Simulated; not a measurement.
```xyz
23
Lattice="2.862 0.000 0.000 -1.431 2.479 0.000 0.000 0.000 63.682" Properties=species:S:1:pos:R:3 subject="Al(111) / 3.5 Å vacuum / Pd(111): current against voltage" method="plane-wave DFT, PBE, PAW files; density and current solved under bias between two reservoirs (Landauer), atoms on ideal sites; PAW set soft_1 (and 1 further level or step)" program="unnamed code" settings_of_one_run="cutoff 420 eV, 8×8×1 k-mesh, Fermi-Dirac occupations, smearing width 0.1 eV, left face Al(111), right face Pd(111), gap 3.5 A, plane to plane, PAW set soft 1" cost="1 run, 12 min in all on 4 threads of Arm Neoverse V1, shared host (the runs of this entry)" notes="The program’s warnings: xc potential rough in thin density. On every other k-point the current differs by up to 0.91 % (at 0.8 V), a sign, though no proof, that the mesh serves." conductance_at_0_v="5.0e14 S/m²" current_density_at_minus_1p6_v="-8.82e14 A/m²" current_density_at_minus_0p8_v="-4.74e14 A/m²" current_density_at_0p8_v="3.56e14 A/m²" current_density_at_1p6_v="7.32e14 A/m²" voltage_drop_at_1p6_v="1.35 V"
Al    0.000    0.000    7.000
Al    0.000    1.653    9.337
Al    1.431    0.826   11.674
Al    0.000    0.000   14.011
Al    0.000    1.653   16.348
Al    1.431    0.826   18.685
Al    0.000    0.000   21.023
Al    0.000    1.653   23.360
Al    1.431    0.826   25.697
Al    0.000    0.000   28.034
Al    0.000    1.653   30.371
Pd    0.000    0.000   33.871
Pd    0.000    1.653   35.945
Pd    1.431    0.826   38.018
Pd    0.000    0.000   40.092
Pd    0.000    1.653   42.166
Pd    1.431    0.826   44.239
Pd    0.000    0.000   46.313
Pd    0.000    1.653   48.387
Pd    1.431    0.826   50.461
Pd    0.000    0.000   52.534
Pd    0.000    1.653   54.608
Pd    1.431    0.826   56.682
```

[Logs are printed without paths, hosts, clocks, repeated set-up lines and the standing remarks that a program may print on its own settings, such as how far it seeks lower states.]

[Hosts, paths, dates, database ids (printed as entryN), source tags and the programs' standing remarks are cut or masked in the printed files.]
